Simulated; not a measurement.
## 1T-ZrSSe monolayer in a perpendicular field

Wanted: the out-of-plane response of the 1T-ZrSSe monolayer. A positive field points along +c.

Program: an electronic-structure code. Level of theory: plane-wave DFT, r2SCAN-D4, built-in PAW (set soft_1); PAW set soft_1, in the first sound run; inputs show where later runs differ. Results are calculated unless marked as measured.

### 1. The starting structure

The cell holds 3 atoms: 1 Se, 1 Zr and 1 S. Its edges and angles: a = 3.740 Å, b = 3.740 Å, c = 37.602 Å, α = 90.0°, β = 90.0°, γ = 120.0°. Vacuum lies along c.

### 2. Relaxing the slab

The starting cell is a guess, so the in-plane lattice and the atoms are relaxed first, with the slab cut off from its images along the normal.

Contents of input.yaml:

```yaml
crystal:
  lattice:
    - [3.74, 0.0, 0.0]
    - [-1.87, 3.2389350102, 0.0]
    - [0.0, 0.0, 37.6022577791]
  atoms:
    - { symbol: Se, position: [0.6666666667, 0.3333333333, 0.4560896343] }
    - { symbol: Zr, position: [0.0, 0.0, 0.5032857557] }
    - { symbol: S, position: [0.3333333333, 0.6666666667, 0.5439103657] }
  periodic: [true, true, false]
kpoints:
  mp_grid: { grid: [12, 12, 1] }
hamiltonian:
  xc: r2scan
  dispersion: d4
  pseudopotentials: { kind: paw, paw: { folder: soft_1 } }
scf:
  occupations: { method: fermi_dirac, width: 0.05 }
  convergence: { dr2_threshold: 1.0e-09 }
relax:
  f_tol: 0.004
  max_steps: 90
  cell: {}
output:
  write_potential: true
  write_density: true
  volumetric_format: npy
```

Command:

```bash
dft run input.yaml --threads 4 --pin off --max-ram 6144MiB --backend cpu --events-out ev --progress --plain --runs-dir out
```

Numbers of over 12 decimals in the logs are rounded to 6 here.

The log of the run:

```text
Warning: relax.cell: scf.convergence.dr2_threshold = 1e-9 eV is looser than the 1.69539358454e-10 eV advised for a relaxation that steers and ends on the stress (1e-10 eV for each atom of the cell: 3, times the square of relax.cell.stress_2d_tol = 0.05 N/m over 13.3 Å (the atoms' height at the walk's start and 5 Å past either face), 3.759e-2 GPa, over a crystal's default 0.05). What an SCF threshold leaves in a stress goes as its square root, and in the free energy as the threshold itself, and one threshold admits the most on a small cell: [figures from the program's tests cut] Set scf.convergence.dr2_threshold to 1.69539358454e-10 eV or tighter. [rest of the remark cut]
Engine: dft, aarch64-unknown-linux-gnu
Pseudopotentials: kind: paw
Pseudopotential: Se, paw, valence charge 16, recommended cutoff 500 eV (meta_gga), soft_1/Se.paw
Pseudopotential: Zr, paw, valence charge 12, recommended cutoff 500 eV (meta_gga), soft_1/Zr.paw
Pseudopotential: S, paw, valence charge 6, recommended cutoff 500 eV (meta_gga), soft_1/S.paw
Functional definition: r2SCAN
  parameter k0 = 0.174
  parameter k1 = 0.065
  parameter a1 = 4.9479
  exchange = r2scan_x(k0 = k0, k1 = k1, a1 = a1)
  correlation = r2scan_c
Crystal: 3 atoms, lattice volume = 455.499 Å³
Basis set: ecut = 500 eV, 11537 PW (Γ), exchange–correlation on 120×120×1152 points (64 copies of the dense FFT grid, shifted against one another)
Bands: 21, of which v1, the nominal top of the filled ones, is band 17 counted from 1 (16 counted from 0)
Symmetry: 6 space group operations
Space group: P3m1 (ITA 156), of the structure as read, at distance tolerance 7.7e-5 Å
k-points: 19 of 144 (time reversal used)
Non-local potential: Se, projectors of the file, l = 0: 2, l = 1: 2, l = 2: 3, l = 3: 1
Non-local potential: Zr, projectors of the file, l = 0: 3, l = 1: 2, l = 2: 2, l = 3: 1
Non-local potential: S, projectors of the file, l = 0: 2, l = 1: 2, l = 2: 1
PAW form: soft (Blöchl's): semilocal exchange-correlation on the pseudo side does not see the compensation charge
PAW frozen core: Se, regenerated for the run's functional (the file was generated under x = pbe(κ = 0.804, μ = 0.219515), c = pbe(β = 0.066725))
PAW frozen core: Zr, regenerated for the run's functional (the file was generated under x = pbe(κ = 0.804, μ = 0.219515), c = pbe(β = 0.066725))
PAW frozen core: S, regenerated for the run's functional (the file was generated under x = pbe(κ = 0.804, μ = 0.219515), c = pbe(β = 0.066725))
PAW one-centre angular grid: Se, 590 points (default); XC on 160 Gauss nodes
PAW one-centre angular grid: Zr, 590 points (default); XC on 160 Gauss nodes
PAW one-centre angular grid: S, 302 points (default); XC on 160 Gauss nodes
Initial density: superposition of atomic densities (neutral atoms: chi_scale 0, normalization atom)
Initial wavefunctions: pseudopotential atomic-orbital guess
Functional: x = r2scan, c = r2scan; τ floored in thin density (d = 2e-4 eV/Å³)
SCF iter   1: F=—  HF=-10584.548776 eV  |F-HF|=—  |Δ(HF+E_count)|=         —  Δρ=1.97e-2  dr2=3.30e0  dr2_τ=1.03e-1  ethr=3.10e-3  ⟨swp⟩=16.3  Hψ=3366  notcnv=0
preconditioner: auto → Resta (q_TF=auto, 1.770 Å⁻¹)  ε∞=1.7  [insulator: Δε(μ)=1.402 eV  Ē_g=8.557 eV  σ=0.050 eV  W_gap=1.00  n_scr=20 (ndim 8)  ℏωp=7.0 eV  f_vac=0.801  D(μ)=0.00/eV (n_scr^D=0)  ε∞_Penn≈1.7  vacuum switching on, ρ_ref=5.3e-3 e/Å³]
SCF iter   2: F=—  HF=-10584.136393 eV  |F-HF|=—  |Δ(HF+E_count)|=   4.12e-1  Δρ=1.08e-2  dr2=1.76e0  dr2_τ=1.74e-1  ethr=3.10e-3  ⟨swp⟩=5.7  Hψ=1234  notcnv=0
preconditioner: auto → LDOS  [insulator: Δε(μ)=0.158 eV  Ē_g=7.271 eV  σ=0.050 eV  W_gap=0.62  n_scr=20 (ndim 8)  ℏωp=7.0 eV  f_vac=0.804  D(μ)=0.26/eV (n_scr^D=2)  ε∞_Penn≈1.9  β→1.0]
SCF iter   3: F=—  HF=-10584.135473 eV  |F-HF|=—  |Δ(HF+E_count)|=   9.20e-4  Δρ=6.67e-3  dr2=1.17e0  dr2_τ=1.02e-2  ethr=3.10e-3  ⟨swp⟩=4.7  Hψ=855  notcnv=0  defer=5
SCF iter   4: F=—  HF=-10583.992768 eV  |F-HF|=—  |Δ(HF+E_count)|=   1.43e-1  Δρ=3.34e-3  dr2=2.19e-1  dr2_τ=1.64e-3  ethr=3.10e-3  ⟨swp⟩=2.7  Hψ=689  notcnv=0
SCF iter   5: F=—  HF=-10583.968466 eV  |F-HF|=—  |Δ(HF+E_count)|=   2.43e-2  Δρ=1.52e-3  dr2=7.76e-2  dr2_τ=7.74e-4  ethr=6.44e-4  ⟨swp⟩=4.0  Hψ=836  notcnv=0
SCF iter   6: F=—  HF=-10583.962500 eV  |F-HF|=—  |Δ(HF+E_count)|=   5.97e-3  Δρ=4.38e-4  dr2=4.29e-3  dr2_τ=3.16e-5  ethr=2.28e-4  ⟨swp⟩=2.7  Hψ=670  notcnv=0
SCF iter   7: F=—  HF=-10583.962133 eV  |F-HF|=—  |Δ(HF+E_count)|=   3.67e-4  Δρ=1.47e-4  dr2=1.37e-4  dr2_τ=6.02e-6  ethr=1.26e-5  ⟨swp⟩=2.7  Hψ=679  notcnv=0
SCF iter   8: F=—  HF=-10583.962167 eV  |F-HF|=—  |Δ(HF+E_count)|=   3.35e-5  Δρ=3.72e-5  dr2=2.17e-5  dr2_τ=6.95e-7  ethr=4.02e-7  ⟨swp⟩=3.1  Hψ=786  notcnv=0
SCF iter   9: F=—  HF=-10583.962163 eV  |F-HF|=—  |Δ(HF+E_count)|=   3.70e-6  Δρ=8.23e-6  dr2=1.26e-6  dr2_τ=1.66e-8  ethr=6.39e-8  ⟨swp⟩=3.0  Hψ=723  notcnv=0
SCF iter  10: F=—  HF=-10583.962239 eV  |F-HF|=—  |Δ(HF+E_count)|=   7.63e-5  Δρ=1.63e-6  dr2=1.56e-8  dr2_τ=7.69e-10  ethr=3.72e-9  ⟨swp⟩=3.3  Hψ=728  notcnv=0
SCF iter  11: F=—  HF=-10583.962239 eV  |F-HF|=—  |Δ(HF+E_count)|=   5.81e-9  Δρ=5.29e-7  dr2=2.52e-9  dr2_τ=9.36e-11  ethr=4.59e-11  ⟨swp⟩=3.6  Hψ=921  notcnv=0
SCF iter  12: F=-10583.962239 eV  HF=-10583.962239 eV  |F-HF|=1.27e-10  |Δ(HF+E_count)|=  9.46e-11  Δρ=1.14e-7  dr2=5.15e-11  dr2_τ=5.70e-12  ethr=2.94e-12  ⟨swp⟩=12.3  Hψ=3010  notcnv=0
SCF 1 converged in 12 iterations: F = -10583.962239 eV  dr2 = 5.15e-11
  greatest PAW one-centre occupation: 1.004 electrons in one spin orbital (limit 2), on the Zr atom at site 1 (counted from 0), in its partial waves of l = 0
relax step   1: F+E_penalty+E_count = -10583.96223950 eV  Δ(F+E_penalty+E_count) = +0.000e0 eV  max|allowed force component| = 1.605e0 eV/Å  Δτ_max = 0.0000 Å  P = -2.940 N/m  Ω = 455.499 Å³  fix = [c, alpha, beta]  reactions: c +0.000 N/m  (12 SCF iters, accepted)
Crystal: 3 atoms, lattice volume = 453.425 Å³
Initial density: handed on by an earlier stage of this run
Initial wavefunctions: those handed on with the density
iter 1 solved again at ethr=1.04e-3 eV; its pass at ethr=3.10e-3 eV (dr2=3.55e-1 eV) is discarded
SCF iter   1: F=—  HF=-10584.023453 eV  |F-HF|=—  |Δ(HF+E_count)|=         —  Δρ=4.47e-3  dr2=3.60e-1  dr2_τ=2.10e-1  ethr=1.04e-3  ⟨swp⟩=1.7  Hψ=3459  notcnv=0
preconditioner: auto → Resta (q_TF=auto, 1.772 Å⁻¹)  ε∞=1.8  [insulator: Δε(μ)=1.066 eV  Ē_g=7.991 eV  σ=0.050 eV  W_gap=1.00  n_scr=20 (ndim 8)  ℏωp=7.0 eV  f_vac=0.821  D(μ)=0.00/eV (n_scr^D=0)  ε∞_Penn≈1.8  vacuum switching on, ρ_ref=4.6e-3 e/Å³]
[...]
SCF iter   2: F=—  HF=-10584.206561 eV  |F-HF|=—  |Δ(HF+E_count)|=   1.23e-2  Δρ=8.45e-4  dr2=1.11e-2  dr2_τ=7.50e-4  ethr=5.98e-5  ⟨swp⟩=3.1  Hψ=785  notcnv=0
SCF iter   3: F=—  HF=-10584.204774 eV  |F-HF|=—  |Δ(HF+E_count)|=   1.79e-3  Δρ=2.77e-4  dr2=8.16e-4  dr2_τ=1.52e-5  ethr=3.27e-5  ⟨swp⟩=2.6  Hψ=660  notcnv=0
SCF iter   4: F=—  HF=-10584.204720 eV  |F-HF|=—  |Δ(HF+E_count)|=   5.42e-5  Δρ=1.76e-4  dr2=3.61e-4  dr2_τ=1.15e-5  ethr=2.40e-6  ⟨swp⟩=3.2  Hψ=681  notcnv=0
SCF iter   5: F=—  HF=-10584.204711 eV  |F-HF|=—  |Δ(HF+E_count)|=   9.03e-6  Δρ=8.43e-5  dr2=6.10e-5  dr2_τ=6.95e-7  ethr=1.06e-6  ⟨swp⟩=2.0  Hψ=517  notcnv=0
SCF iter   6: F=—  HF=-10584.204718 eV  |F-HF|=—  |Δ(HF+E_count)|=   7.36e-6  Δρ=2.45e-5  dr2=2.37e-6  dr2_τ=7.35e-8  ethr=1.79e-7  ⟨swp⟩=3.2  Hψ=756  notcnv=0
SCF iter   7: F=—  HF=-10584.204793 eV  |F-HF|=—  |Δ(HF+E_count)|=   7.45e-5  Δρ=4.47e-6  dr2=1.56e-7  dr2_τ=5.32e-9  ethr=6.97e-9  ⟨swp⟩=3.2  Hψ=858  notcnv=0
SCF iter   8: F=—  HF=-10584.204793 eV  |F-HF|=—  |Δ(HF+E_count)|=   2.71e-9  Δρ=1.93e-6  dr2=2.49e-8  dr2_τ=4.53e-10  ethr=4.58e-10  ⟨swp⟩=3.0  Hψ=825  notcnv=0
SCF iter   9: F=-10584.204793 eV  HF=-10584.204793 eV  |F-HF|=1.54e-9  |Δ(HF+E_count)|=   3.57e-9  Δρ=3.16e-7  dr2=8.90e-10  dr2_τ=3.64e-11  ethr=2.94e-12  ⟨swp⟩=11.4  Hψ=3654  notcnv=0
SCF 3 converged in 9 iterations: F = -10584.204793 eV  dr2 = 8.90e-10
relax step   3: F+E_penalty+E_count = -10584.20479264 eV  Δ(F+E_penalty+E_count) = -2.099e-2 eV  max|allowed force component| = 5.207e-2 eV/Å  Δτ_max = 0.0435 Å  P = -0.131 N/m  Ω = 456.243 Å³  energy of the carried Pulay correction = -2.592e-5 eV  fix = [c, alpha, beta]  reactions: c -0.000 N/m  (9 SCF iters, accepted)
[...]
relax step   4: F+E_penalty+E_count = -10584.20501462 eV  Δ(F+E_penalty+E_count) = -2.220e-4 eV  max|allowed force component| = 4.781e-3 eV/Å  Δτ_max = 0.0039 Å  P = -0.005 N/m  Ω = 456.021 Å³  energy of the carried Pulay correction = -1.819e-5 eV  fix = [c, alpha, beta]  reactions: c -0.000 N/m  (7 SCF iters, accepted)
[...]
relax step   5: F+E_penalty+E_count = -10584.20501611 eV  Δ(F+E_penalty+E_count) = -1.485e-6 eV  max|allowed force component| = 1.195e-3 eV/Å  Δτ_max = 0.0002 Å  P = +0.001 N/m  Ω = 456.008 Å³  energy of the carried Pulay correction = -1.771e-5 eV  fix = [c, alpha, beta]  reactions: c +0.000 N/m  (5 SCF iters, accepted)
Initial wavefunctions: pseudopotential atomic-orbital guess (no wavefunctions were taken with the density)
iter 1 solved again at ethr=3.80e-7 eV; its pass at ethr=3.10e-3 eV (dr2=1.29e-4 eV) is discarded
SCF iter   1: F=—  HF=-10584.204869 eV  |F-HF|=—  |Δ(HF+E_count)|=         —  Δρ=7.72e-6  dr2=2.44e-8  dr2_τ=3.43e-9  ethr=3.80e-7  ⟨swp⟩=5.4  Hψ=4845  notcnv=0
eigensolver tolerance schedule: the retry pair's looser diagonalisation over-reported the residual by 5289.91 of it (diagonalisation noise at 1.84 of the residual, at the tolerance the schedule requests for it); recorded, not acted on — ethr = c·dr2/N_el stays at c = 1.0e-1
SCF iter   2: F=—  HF=-10584.204992 eV  |F-HF|=—  |Δ(HF+E_count)|=   1.23e-4  Δρ=4.05e-6  dr2=3.95e-8  dr2_τ=1.28e-8  ethr=7.18e-11  ⟨swp⟩=6.3  Hψ=1458  notcnv=0
SCF iter   3: F=—  HF=-10584.205005 eV  |F-HF|=—  |Δ(HF+E_count)|=   1.24e-5  Δρ=2.89e-6  dr2=3.55e-9  dr2_τ=4.73e-9  ethr=7.18e-11  ⟨swp⟩=3.4  Hψ=720  notcnv=0
SCF iter   4: F=—  HF=-10584.205029 eV  |F-HF|=—  |Δ(HF+E_count)|=   2.38e-5  Δρ=7.33e-7  dr2=1.13e-9  dr2_τ=2.69e-10  ethr=1.04e-11  ⟨swp⟩=4.6  Hψ=1041  notcnv=0
SCF iter   5: F=—  HF=-10584.205032 eV  |F-HF|=—  |Δ(HF+E_count)|=   3.18e-6  Δρ=3.01e-7  dr2=1.76e-9  dr2_τ=4.40e-11  ethr=2.94e-12  ⟨swp⟩=19.4  Hψ=3568  notcnv=0
SCF iter   6: F=-10584.205032 eV  HF=-10584.205032 eV  |F-HF|=5.70e-8  |Δ(HF+E_count)|=   1.65e-7  Δρ=1.41e-7  dr2=1.43e-10  dr2_τ=7.98e-12  ethr=2.94e-12  ⟨swp⟩=8.5  Hψ=2580  notcnv=0
SCF 6 converged in 6 iterations: F = -10584.205032 eV  dr2 = 1.43e-10
relax step   6: F+E_penalty+E_count = -10584.20503190 eV  Δ(F+E_penalty+E_count) = -1.580e-5 eV  max|allowed force component| = 1.224e-3 eV/Å  Δτ_max = 0.0000 Å  P = +0.001 N/m  Ω = 456.008 Å³  fix = [c, alpha, beta]  reactions: c +0.000 N/m  stress off target by 5.44e-4 N/m on what of the cell is left free  SCF on the basis re-selected at this cell (its energy is not comparable with the rows above)  (6 SCF iters)
basis re-selected at this cell: Δ(F+E_penalty+E_count) = -1.580e-5 eV, ΔP = -0.000 N/m vs the last step (what re-selecting the basis moved, of the pressure what is left beyond the Pulay correction that the steps carried, after the strain that the cell walked since its last selection, with what the two solves' SCF thresholds leave and, on support functions, any second-order correction that the steps lacked; it is no m [...]
WARN: The output density's exchange-correlation potential varies sharply where the density is thin. Do not read a vacuum level from v_tot or v_xc, or from such a field of the output density. On a cell that repeats whose density bears no net charge and no dipole along the vacuum's axis use v_es (v_loc + v_h of the components); under efield.dipole_correction with no amplitude use v_es + v_field, which holds any externa [...]
SCF converged after 6 iterations
Free energy (F): -10584.205032 eV
Harris-Foulkes:  -10584.205032 eV  (|F-HF|=5.70e-8)
Internal energy: -10584.205031 eV  (E = F + TS)
E sigma→0 (E₀):  -10584.205031 eV
Entropy (-TS):   -0.000001 eV (-0.000 meV/atom)
Fermi energy:    -5.701885 eV
--- Per-component energies (eV) ---
  E_band       = -1034.225314
  E_kinetic    = 531.301463
  E_local      = -72298.250909  (includes V_loc(G=0)·N_el)
  E_nonlocal   = -247.795217
  E_hartree    = 35826.885837
  E_xc         = -314.559152
  E_vxc        = -389.471535  (∫ρ·V_xc dr)
  E_paw        = -5739.413459  (= ΣΔE_a)
  E_vpaw       = -305.056676  (= ΣTr[D̂ρ^β])
  E_aug_tail   = -0.000015  (compensation charges beyond the density's cutoff)
  E_vtau       = 21.274233  (kinetic-family band-sum trace: ∫τ·v_τ [+ j·A + Jᵃ·Aᵃ] dr)
  E_ewald      = 31659.858365
  E_disp       = -0.192675  (pairwise vdW)
  E_core_change = -2.039269  (= ΣΔE_core)
  E_smearing   = -0.000001  (= −TS)
  E_closure    = -0.000000  (closes the sum)
  Σ components = -10584.205032   (vs F -10584.205032, Δ=0.00e0)
--- Forces (eV/Å), atoms counted from 1 ---
  atom   1  Se     0.00000000    -0.00000000    -0.00063774
  atom   2  Zr    -0.00000000     0.00000000     0.00122383
  atom   3  S     -0.00000000     0.00000000    -0.00058698
  max |Σ_I F_I| component: 8.85e-7 eV/Å
--- 2D stress c σ (N/m, compression-positive) ---
        0.000544       0.000000      -0.000000
        0.000000       0.000544      -0.000000
       -0.000000      -0.000000       0.000000
  P = ½ c Tr σ = 0.0005 N/m
--- Band table (eV; the first three rows and the last of 19) ---
  k-point 0: bands = [... 13 lower, -9.1910, -7.2967, -6.2292, -6.2292, -4.6324, -4.6324, -3.7085, -1.0803]
  k-point 1: bands = [... 13 lower, -9.1553, -7.1611, -6.7086, -6.4452, -4.5512, -4.3737, -3.5943, -1.4535]
  k-point 2: bands = [... 13 lower, -9.0690, -7.7398, -6.8675, -6.8266, -4.6018, -3.8867, -3.3380, -1.8591]
  k-point 18: bands = [... 13 lower, -9.5635, -8.4154, -8.2026, -8.1160, -3.8895, -3.3320, -3.0365, -1.2809]
  the weakly bound empty levels are not read free of the cell's end (no_gap_told)
--- Relaxed structure (5 steps of the walk, 5 accepted, 1 SCFs on fresh bases) ---
  F+E_penalty+E_count = -10584.20503190 eV   max|allowed force component| = 1.224e-3 eV/Å   (the final SCF, on the basis selected at the relaxed cell)
  cell:  # Å, volume = 456.0077 Å³
    - [3.742086, 1.5442984108747672e-19, 0]
    - [-1.871043, 3.240742, 0]
    - [0, 0, 37.6022577791]
  atoms:
    - { symbol: Se, position: [0.666667, 0.333333, 0.460215] }
    - { symbol: Zr, position: [0, 0, 0.503162] }
    - { symbol: S, position: [0.333333, 0.666667, 0.539908] }
```

The job ended after 84 s (4 threads of Arm Neoverse V1, shared host; peak memory 1.7 GiB; 5.4 min of CPU time).

The steps of the relaxation:

| step | energy less that of the first step (eV) | largest force component (eV/Å) | volume (Å³) |
| --- | --- | --- | --- |
| 1 | 0.0000 | 1.6050 | 455.50 |
| 2 | -0.2216 | 0.5442 | 453.43 |
| 3 | -0.2426 | 0.0521 | 456.24 |
| 4 | -0.2428 | 0.0048 | 456.02 |
| 5 | -0.2428 | 0.0012 | 456.01 |
| 6* | -0.2428 | 0.0012 | 456.01 |

Relaxation steps marked * repeat the geometry before them on a plane-wave basis chosen anew for their cell, so energy and pressure can jump there.

Forces are held to the 6 operations that the run works with; a distortion that breaks them can't arise in this run.

| cell as run | before | after | change |
| --- | --- | --- | --- |
| a (Å) | 3.740 | 3.742 | +0.1 % |
| b (Å) | 3.740 | 3.742 | +0.1 % |

The atoms that moved most (Å, along periodic axes as changes of fractional coordinates times the final cell, across vacuum about the mean position):

| atom | dx | dy | dz | length |
| --- | --- | --- | --- | --- |
| Se1 | 0.000 | 0.000 | 0.155 | 0.155 |
| S3 | 0.000 | 0.000 | -0.150 | 0.150 |

The relaxed structure:

```xyz
3
Lattice="3.7421 0.0000 0.0000 -1.8710 3.2407 0.0000 0.0000 0.0000 37.6023" Properties=species:S:1:pos:R:3
Se    1.8710    1.0802   17.3051
Zr    0.0000    0.0000   18.9200
S     0.0000    2.1605   20.3018
```

The lattice constant a goes from 3.740 to 3.742 Å.

(Continued in part 2 of 4.)

[Logs are printed without paths, hosts, clocks, repeated set-up lines and the standing remarks that a program may print on its own settings, such as how far it seeks lower states.]

[Hosts, paths, dates, database ids (printed as entryN), source tags and the programs' standing remarks are cut or masked in the printed files.]

[Maps of the electrostatic potential energy from the program leave out the sawtooth potential of an applied field or a dipole correction, so their vacuum need not be flat; planar profiles and work functions include it.]
